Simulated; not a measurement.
# A low-energy model for K2CuF4 (I4/mmm): bands, U and J

How strongly is the local Coulomb interaction screened in K2CuF4 (I4/mmm)?

Main program and level: unnamed code; non-magnetic LDA, then constrained RPA, plane waves, PAW.

## 1. Set-up

It takes space group I4/mmm (No. 139, tetragonal). Conventional cell: a = 4.147 Å, b = 4.147 Å, c = 12.730 Å, α = 90.00°, β = 90.00°, γ = 90.00°. Nearest to K lie 9 F at 2.60 to 2.93 Å. Cu has 6 F at 1.94 to 2.07 Å nearest. Nearest to F lie 2 Cu at 2.07 Å and 4 K at 2.76 Å. F has 1 Cu at 1.94 Å and 5 K at 2.60 to 2.93 Å nearest. Farther neighbours and most contacts between anions are not listed.

The cell and positions come from the Crystallography Open Database and are kept as given unless a step says otherwise. The program's search for lower electronic states was switched off, so nothing shows that the state found is the lowest. The default PAW set here is soft_2. Its files were made with PBE.

## 2. LDA bands and orbital weights

This step: DFT, LDA, plane waves, PAW.

input.yaml reads:

```yaml
crystal:
  lattice:
    - [6.365, 2.0735, -2.0735]
    - [6.365, -2.0735, 2.0735]
    - [-6.365, -2.0735, -2.0735]
  atoms:
    - { symbol: K, position: [0.3569, 0.3569, 0.0] }
    - { symbol: K, position: [0.6431, 0.6431, 0.0] }
    - { symbol: Cu, position: [0.0, 0.0, 0.0] }
    - { symbol: F, position: [0.0, 0.5, 0.5] }
    - { symbol: F, position: [0.5, 0.0, 0.5] }
    - { symbol: F, position: [0.1523, 0.1523, 0.0] }
    - { symbol: F, position: [0.8477, 0.8477, 0.0] }
kpoints:
  mp_grid: { grid: [12, 12, 12] }
  band_path:
    path:
      - [[0.0, 0.0, 0.0], [0.0, 0.0, 0.5], [0.25, 0.25, 0.25], [0.0, 0.5, 0.0], [0.0, 0.0, 0.0], [0.5, 0.5, -0.5], [0.27653086, 0.72346914, -0.27653086]]
      - [[-0.27653086, 0.27653086, 0.27653086], [0.0, 0.0, 0.0]]
      - [[0.0, 0.0, 0.5], [-0.05306171, 0.05306171, 0.5]]
      - [[0.5, 0.5, -0.05306171], [0.5, 0.5, -0.5]]
    npoints: 10
hamiltonian:
  xc: lda
scf:
  occupations: { method: gaussian, width: 0.08 }
  n_extra_bands: 19
  max_iter: 150
  lower_state_search: "off"
output:
  eigenvalues: true
  fatbands: true
  write_density: true
  write_potential: true
  elf: true
  volumetric_format: npy
```

Command:

```bash
$ dft run input.yaml --threads 3 --pin off --max-ram 92160MiB --backend cuda --events-out ev --progress --plain --runs-dir out --devices 1 --max-vram 13GiB  # rebuilt from the run's record
```

Numbers of over 12 decimals in the logs are rounded to 6 here.

What it wrote:

```text
basis.fft_grid_basis auto: the FFT boxes are laid along the combinations [[1, -1, 0], [0, 1, 0], [1, 0, 1]] of the cell's own vectors, 5.865, 7.008 and 4.147 Å long. The dense box has 40×48×30 points. Along the cell's own vectors, as sized, it would have 48×48×48, 1.92 times as many. Of the 16 symmetry operations that the crystal satisfies within crystal.symmetry.tolerance (time reversal apart; of a slab, those that  [...]
scf.n_extra_bands = 19 over 33 filled bands (N_el = 65.0): the run solves 52 bands
GPUs: using 1 of 1 available (devices: 1).
Engine: dft, x86_64-unknown-linux-gnu
Pseudopotentials: kind: paw
Pseudopotential: K, paw, valence charge 9, recommended cutoff 420 eV (normal), K.paw
Pseudopotential: Cu, paw, valence charge 19, recommended cutoff 420 eV (normal), Cu.paw
Pseudopotential: F, paw, valence charge 7, recommended cutoff 420 eV (normal), F.paw
Functional definition: SPW92
  exchange = slater_x
  correlation = pw_c
device memory: the entry about to start is reckoned to put 3.7 GiB on a device that reports 54.3 GiB free (of which the cap on the GPU budget leaves the run 13.0 GiB)
GPU FFT provider: cuFFT
GPU libraries: cuBLAS 13.8.2, cuFFT 12.4.0, cuSOLVER 12.3.4
Crystal: 7 atoms, lattice volume = 109.463 Å³
Basis set: ecut = 420 eV, 2153 PW (Γ), FFT grids on a1−a2, a2, a1+a3
Bands: 52, of which v1, the nominal top of the filled ones, is band 33 counted from 1 (32 counted from 0)
Symmetry: 16 space group operations
Space group: I4/mmm (ITA 139), of the structure as read, at distance tolerance 4.8e-5 Å
k-points: 163 of 1728
Non-local potential: K, projectors of the file, l = 0: 3, l = 1: 2, l = 2: 2
Non-local potential: Cu, projectors of the file, l = 0: 3, l = 1: 2, l = 2: 3, l = 3: 1
Non-local potential: F, projectors of the file, l = 0: 2, l = 1: 2, l = 2: 1
PAW form: soft (Blöchl's): semilocal exchange-correlation on the pseudo side does not see the compensation charge
PAW frozen core: K, regenerated for the run's functional, and the local potential with it (the file was generated under x = pbe(κ = 0.804, μ = 0.219515), c = pbe(β = 0.066725))
PAW frozen core: Cu, regenerated for the run's functional, and the local potential with it (the file was generated under x = pbe(κ = 0.804, μ = 0.219515), c = pbe(β = 0.066725))
PAW frozen core: F, regenerated for the run's functional, and the local potential with it (the file was generated under x = pbe(κ = 0.804, μ = 0.219515), c = pbe(β = 0.066725))
PAW one-centre angular grid: K, 110 points (default); XC on 64 Gauss nodes
PAW one-centre angular grid: Cu, 590 points (default); XC on 64 Gauss nodes
PAW one-centre angular grid: F, 110 points (default); XC on 64 Gauss nodes
Initial density: superposition of atomic densities (neutral atoms: chi_scale 0, normalization atom), corrected by the library's trained network
Initial wavefunctions: pseudopotential atomic-orbital guess
GPU buffer pool allocated for 57600 grid points (all kernels)
GPU transforms: local potential and band sums: pruned to the plane-wave sphere, on 40×48×27
Functional: x = slater, c = lda
SCF iter   1: F=—  HF=-12728.069290 eV  |F-HF|=—  |Δ(HF+E_count)|=         —  Δρ=1.93e-2  dr2=2.74e-1  ethr=1.77e-3  ⟨swp⟩=6.1  Hψ=37028  notcnv=0  defer=849
preconditioner: auto → LDOS  [insulator: Δε(μ)=0.104 eV  Ē_g=19.091 eV  σ=0.080 eV  W_gap=0.64  n_scr=32 (ndim 8)  ℏωp=26.8 eV  f_vac=0.157  D(μ)=2.69/eV (n_scr^D=12)  ε∞_Penn≈3.0  β→1.0]
SCF iter   2: F=—  HF=-12728.148226 eV  |F-HF|=—  |Δ(HF+E_count)|=   7.89e-2  Δρ=2.80e-2  dr2=4.44e-1  ethr=4.22e-4  ⟨swp⟩=2.0  Hψ=16245  notcnv=0  defer=2011
SCF iter   3: F=—  HF=-12727.994203 eV  |F-HF|=—  |Δ(HF+E_count)|=   1.54e-1  Δρ=7.55e-3  dr2=3.12e-2  ethr=4.22e-4  ⟨swp⟩=2.2  Hψ=11317  notcnv=0  defer=2011
SCF iter   4: F=—  HF=-12727.983666 eV  |F-HF|=—  |Δ(HF+E_count)|=   1.05e-2  Δρ=2.03e-3  dr2=3.07e-3  ethr=4.80e-5  ⟨swp⟩=2.0  Hψ=12986  notcnv=0  defer=2005
SCF iter   5: F=—  HF=-12727.983299 eV  |F-HF|=—  |Δ(HF+E_count)|=   3.66e-4  Δρ=1.37e-3  dr2=1.41e-3  ethr=4.72e-6  ⟨swp⟩=1.8  Hψ=7185  notcnv=0  defer=2005
SCF iter   6: F=—  HF=-12727.983233 eV  |F-HF|=—  |Δ(HF+E_count)|=   6.62e-5  Δρ=8.91e-4  dr2=6.45e-4  ethr=2.17e-6  ⟨swp⟩=1.1  Hψ=6487  notcnv=0  defer=2005
SCF iter   7: F=—  HF=-12727.983216 eV  |F-HF|=—  |Δ(HF+E_count)|=   1.73e-5  Δρ=3.76e-4  dr2=1.24e-4  ethr=9.93e-7  ⟨swp⟩=2.0  Hψ=7001  notcnv=0  defer=2005
SCF iter   8: F=—  HF=-12727.982911 eV  |F-HF|=—  |Δ(HF+E_count)|=   3.05e-4  Δρ=1.66e-4  dr2=2.90e-5  ethr=1.91e-7  ⟨swp⟩=2.0  Hψ=7187  notcnv=0  defer=2005
SCF iter   9: F=—  HF=-12727.983255 eV  |F-HF|=—  |Δ(HF+E_count)|=   3.44e-4  Δρ=6.13e-5  dr2=2.63e-6  ethr=4.46e-8  ⟨swp⟩=2.4  Hψ=9186  notcnv=0  defer=2005
SCF iter  10: F=—  HF=-12727.983255 eV  |F-HF|=—  |Δ(HF+E_count)|=   4.90e-7  Δρ=2.28e-5  dr2=3.78e-7  ethr=4.04e-9  ⟨swp⟩=2.0  Hψ=9536  notcnv=0  defer=2005
SCF iter  11: F=-12727.983255 eV  HF=-12727.983255 eV  |F-HF|=9.80e-9  |Δ(HF+E_count)|=   4.00e-8  Δρ=4.43e-6  dr2=1.27e-8  ethr=1.54e-10  ⟨swp⟩=8.9  Hψ=34454  notcnv=0
SCF 1 converged in 11 iterations: F = -12727.983255 eV  dr2 = 1.27e-8
  greatest PAW one-centre occupation: 1.000 electrons in one spin orbital (limit 2), on the Cu atom at site 2 (counted from 0), in its partial waves of l = 0
device memory: the entry about to start is reckoned to put 2.5 GiB on a device that reports 58.5 GiB free (of which the cap on the GPU budget leaves the run 13.0 GiB)
NSCF: frozen V_eff on 94 k-points
SCF converged after 11 iterations
Free energy (F): -12727.983255 eV
Harris-Foulkes:  -12727.983255 eV  (|F-HF|=9.80e-9)
Internal energy: -12727.973959 eV  (E = F + TS)
E sigma→0 (E₀):  -12727.978607 eV
Entropy (-TS):   -0.009295 eV (-1.328 meV/atom)
Fermi energy:    4.536957 eV
--- Per-component energies (eV) ---
  E_band       = -879.767106
  E_kinetic    = 1621.745576
  E_local      = -10421.718506  (includes V_loc(G=0)·N_el)
  E_nonlocal   = 730.558203
  E_hartree    = 4406.322836
  E_xc         = -665.167016
  E_vxc        = -844.036419  (∫ρ·V_xc dr)
  E_paw        = -3827.378604  (= ΣΔE_a)
  E_vpaw       = -778.972891  (= ΣTr[D̂ρ^β])
  E_aug_tail   = 0.008410  (compensation charges beyond the density's cutoff)
  E_ewald      = -4573.762526
  E_core_change = 1.417667  (= ΣΔE_core)
  E_smearing   = -0.009295  (= −TS)
  E_closure    = -0.000000  (closes the sum)
  Σ components = -12727.983255   (vs F -12727.983255, Δ=0.00e0)
--- Band table (eV; the first three rows and the last of 163) ---
  k-point 0: bands = [... 29 lower, 2.9580, 3.1115, 3.1115, 3.6605, 7.6263, 10.9965, 11.1822, 11.7678, ... 15 higher]
  k-point 1: bands = [... 29 lower, 3.1083, 3.1200, 3.1209, 3.7714, 7.8477, 11.0566, 11.1979, 11.9174, ... 15 higher]
  k-point 2: bands = [... 29 lower, 3.1494, 3.1501, 3.4754, 4.0137, 8.4468, 11.1760, 11.2246, 12.2910, ... 15 higher]
  k-point 162: bands = [... 29 lower, 2.9579, 3.1486, 3.1486, 3.6578, 8.9294, 9.1729, 10.7044, 11.9842, ... 15 higher]
```

Wall time 30 s (1 × NVIDIA H100 80GB HBM3 (shared by 6 runs) with 3 threads of AMD EPYC 7R13 (Zen 3), shared host); peak memory 1.3 GiB; 50 s of CPU time.

The column dr2 measures how far the density is from self-consistency, as an energy; F and HF (Harris–Foulkes) agree once it is small.

The electronic bands at the labelled points (eV, zero at the Fermi level):

| point | band 30 | band 31 | band 32 | band 33 | band 34 | band 35 | band 36 |
| --- | --- | --- | --- | --- | --- | --- | --- |
| Γ | -1.58 | -1.43 | -1.43 | -0.88 | 3.09 | 6.46 | 6.65 |
| halfway | -1.34 | -1.34 | -0.61 | -0.27 | 4.75 | 6.68 | 6.69 |
| X | -1.20 | -1.17 | 0.10 | 0.30 | 6.23 | 6.63 | 7.08 |
| halfway | -1.21 | -1.17 | 0.10 | 0.30 | 6.28 | 6.56 | 7.10 |
| P | -1.21 | -1.17 | 0.10 | 0.30 | 6.41 | 6.41 | 7.13 |
| halfway | -1.27 | -1.23 | -0.44 | 0.15 | 6.23 | 6.26 | 6.82 |
| N | -1.36 | -1.30 | -1.25 | 0.15 | 5.92 | 5.96 | 6.79 |
| halfway | -1.42 | -1.35 | -1.34 | -0.35 | 4.10 | 6.53 | 6.62 |
| Γ | -1.58 | -1.43 | -1.43 | -0.88 | 3.09 | 6.46 | 6.65 |
| halfway | -1.58 | -1.41 | -1.41 | -0.87 | 3.50 | 5.71 | 6.36 |
| M | -1.58 | -1.39 | -1.39 | -0.88 | 4.39 | 4.64 | 6.17 |
| halfway | -1.39 | -1.36 | -1.35 | -0.41 | 4.85 | 5.23 | 6.39 |
| S | -1.37 | -1.30 | -1.26 | 0.13 | 5.90 | 6.05 | 6.54 |
| jump to S0 | -1.37 | -1.30 | -1.26 | 0.13 | 5.90 | 6.05 | 6.54 |
| halfway | -1.42 | -1.34 | -1.33 | -0.27 | 4.20 | 6.66 | 6.71 |
| Γ | -1.58 | -1.43 | -1.43 | -0.88 | 3.09 | 6.46 | 6.65 |
| jump to X | -1.20 | -1.17 | 0.10 | 0.30 | 6.23 | 6.63 | 7.08 |
| halfway | -1.20 | -1.17 | 0.10 | 0.28 | 6.24 | 6.59 | 7.09 |
| R | -1.21 | -1.18 | 0.08 | 0.24 | 6.27 | 6.50 | 7.09 |
| jump to G | -1.21 | -1.18 | 0.08 | 0.24 | 6.27 | 6.50 | 7.09 |
| halfway | -1.36 | -1.32 | -0.76 | -0.31 | 5.19 | 5.70 | 6.62 |
| M | -1.58 | -1.39 | -1.39 | -0.88 | 4.39 | 4.64 | 6.17 |

Of the projections kept (Cu 3d, F 2p), the largest for each band there; the rest of the weight can lie on other orbitals:

| point | band 30 | band 31 | band 32 | band 33 | band 34 | band 35 | band 36 |
| --- | --- | --- | --- | --- | --- | --- | --- |
| Γ | Cu 3d 0.97 | Cu 3d 0.78 | Cu 3d 0.78 | Cu 3d 0.75 | Cu 3d 0.01 | F 2p 0.07 | F 2p 0.01 |
| X | Cu 3d 0.79 | Cu 3d 0.82 | Cu 3d 0.63 | Cu 3d 0.63 | - | F 2p 0.01 | F 2p 0.10 |
| P | Cu 3d 0.79 | Cu 3d 0.82 | Cu 3d 0.63 | Cu 3d 0.63 | F 2p 0.01 | F 2p 0.01 | F 2p 0.10 |
| N | Cu 3d 0.82 | Cu 3d 0.88 | Cu 3d 0.81 | Cu 3d 0.63 | F 2p 0.06 | F 2p 0.06 | F 2p 0.13 |
| Γ | Cu 3d 0.97 | Cu 3d 0.78 | Cu 3d 0.78 | Cu 3d 0.75 | Cu 3d 0.01 | F 2p 0.07 | F 2p 0.01 |
| M | Cu 3d 0.97 | Cu 3d 0.77 | Cu 3d 0.77 | Cu 3d 0.74 | F 2p 0.08 | F 2p 0.10 | - |

Electrostatic potential energy in the ac plane of the conventional cell at fractional y = 0.000, with atoms of K and Cu and F within 0.2 Å of it. With pseudopotentials it is smooth inside the atoms' cores, unlike the true potential.

Values in eV, 24 rows by 14 columns, each cell a mean:
```
-42 -38 -19   1   5 -11 -30 -33 -23  -1   5  -7 -30 -41
-11  -4   3   7   9   9   7   6   8   9   8   6   0  -8
-22 -11   5   9  10  10  10  10  10  10  10   9  -2 -18
-41 -33  -6   9  10   9   9   9   9  10  10   6 -20 -38
-20  -9   6  10  10   9   9   9   9   9  10   9   0 -16
  8   8   9   9   9   9   9   9   9   9   9   9   8   8
 -2   1   4   6   8   8   9   9   8   8   7   5   3  -1
-34 -27 -12   1   6   8   9   9   8   7   4  -4 -20 -32
-43 -40 -23  -3   5   8   9   9   9   7   3 -11 -32 -42
-29 -22  -8   3   7   9  10  10   9   8   6  -1 -15 -26
  1   3   6   8   9   7  -2  -5   2   8   8   7   4   2
  8   8   9   9   6 -18 -36 -39 -30  -4   9   9   8   8
  7   7   8   9   8 -10 -29 -33 -22   1   9   9   8   7
 -6  -2   3   7   8   9   7   6   8   9   8   5   1  -4
-37 -31 -14   0   6   8   9  10   9   8   4  -5 -23 -35
-43 -39 -22  -3   5   8   9   9   8   7   3 -11 -31 -42
-24 -18  -6   3   6   8   9   9   8   7   5   0 -11 -22
  4   5   6   7   8   8   9   9   9   8   8   7   5   4
  5   8   9   9   9   9   9   9   9   9   9   9   9   6
-32 -21   2  10  10   9   9   9   9  10  10   8  -8 -28
-40 -31  -4   9  10  10   9   9   9  10  10   7 -17 -37
-10  -2   7   9  10  10  10  10  10  10  10   8   4  -7
-24 -16  -2   6   8   6  -2  -5   2   8   7   3  -8 -21
-43 -42 -25  -2   3 -19 -37 -39 -31  -6   4 -10 -36 -43
```
Columns run along a (4.1 Å; values clipped at the 3rd and 97th percentile), rows up along c (12.7 Å), edges of the conventional cell, whose origin can differ from the input's. Atoms in or near the plane, at fractional coordinates: K at (0.00, 0.36), K at (0.00, 0.64), Cu at (0.00, 0.00), F at (0.50, 0.50), F at (0.50, 0.00), F at (0.00, 0.15), F at (0.00, 0.85).

Valence density in the ac plane of the conventional cell at fractional y = 0.000, with atoms of K and Cu and F within 0.2 Å of it. It is the smooth field of the valence electrons, not physical close to the nuclei.

Values in e/Å³, 24 rows by 14 columns, each cell a mean:
```
24 10  2  0  1  2  5  7  4  1  0  1  4 17
 1  1  0  0  0  0  0  1  0  0  0  0  0  1
 4  2  1  0  0  0  0  0  0  0  0  0  1  3
11  6  2  0  0  0  0  0  0  0  0  1  3  9
 4  2  1  0  0  0  0  0  0  0  0  0  1  3
 0  0  0  0  0  0  0  0  0  0  0  0  0  0
 1  0  0  0  0  0  0  0  0  0  0  0  0  0
 3  2  1  0  0  0  0  0  0  0  0  1  2  3
 4  4  2  1  0  0  0  0  0  0  0  1  3  4
 3  2  1  0  0  0  0  0  0  0  0  0  1  2
 0  0  0  0  0  1  1  1  1  0  0  0  0  0
 0  0  0  0  1  3  8 10  5  1  0  0  0  0
 0  0  0  0  0  2  6  7  4  1  0  0  0  0
 1  1  0  0  0  0  0  1  0  0  0  0  0  1
 3  3  1  0  0  0  0  0  0  0  0  1  2  3
 4  4  2  1  0  0  0  0  0  0  0  1  3  4
 2  2  1  0  0  0  0  0  0  0  0  0  1  2
 0  0  0  0  0  0  0  0  0  0  0  0  0  0
 1  0  0  0  0  0  0  0  0  0  0  0  0  0
 7  4  1  0  0  0  0  0  0  0  0  0  2  5
10  5  1  0  0  0  0  0  0  0  0  1  3  8
 2  1  0  0  0  0  0  0  0  0  0  0  1  1
 3  2  0  0  0  1  1  1  1  0  0  0  1  2
42 16  3  1  1  3  8 10  5  1  0  1  6 28
```
Columns run along a (4.1 Å), rows up along c (12.7 Å), edges of the conventional cell, whose origin can differ from the input's. Atoms in or near the plane, at fractional coordinates: K at (0.00, 0.36), K at (0.00, 0.64), Cu at (0.00, 0.00), F at (0.50, 0.50), F at (0.50, 0.00), F at (0.00, 0.15), F at (0.00, 0.85).

(Part 1 of 2 ends here.)

[Paths, hosts, dates, memory and timing lines, banners, echoed tables and standing remarks are left out of the program output.]

[Logs are printed without paths, hosts, clocks, repeated set-up lines and the standing remarks that a program may print on its own settings, such as how far it seeks lower states.]

[Runs of the session that timed out or met a known fault of the program may be left out.]

[Hosts, paths, dates, database ids (printed as entryN), source tags and the programs' standing remarks are cut or masked in the printed files.]
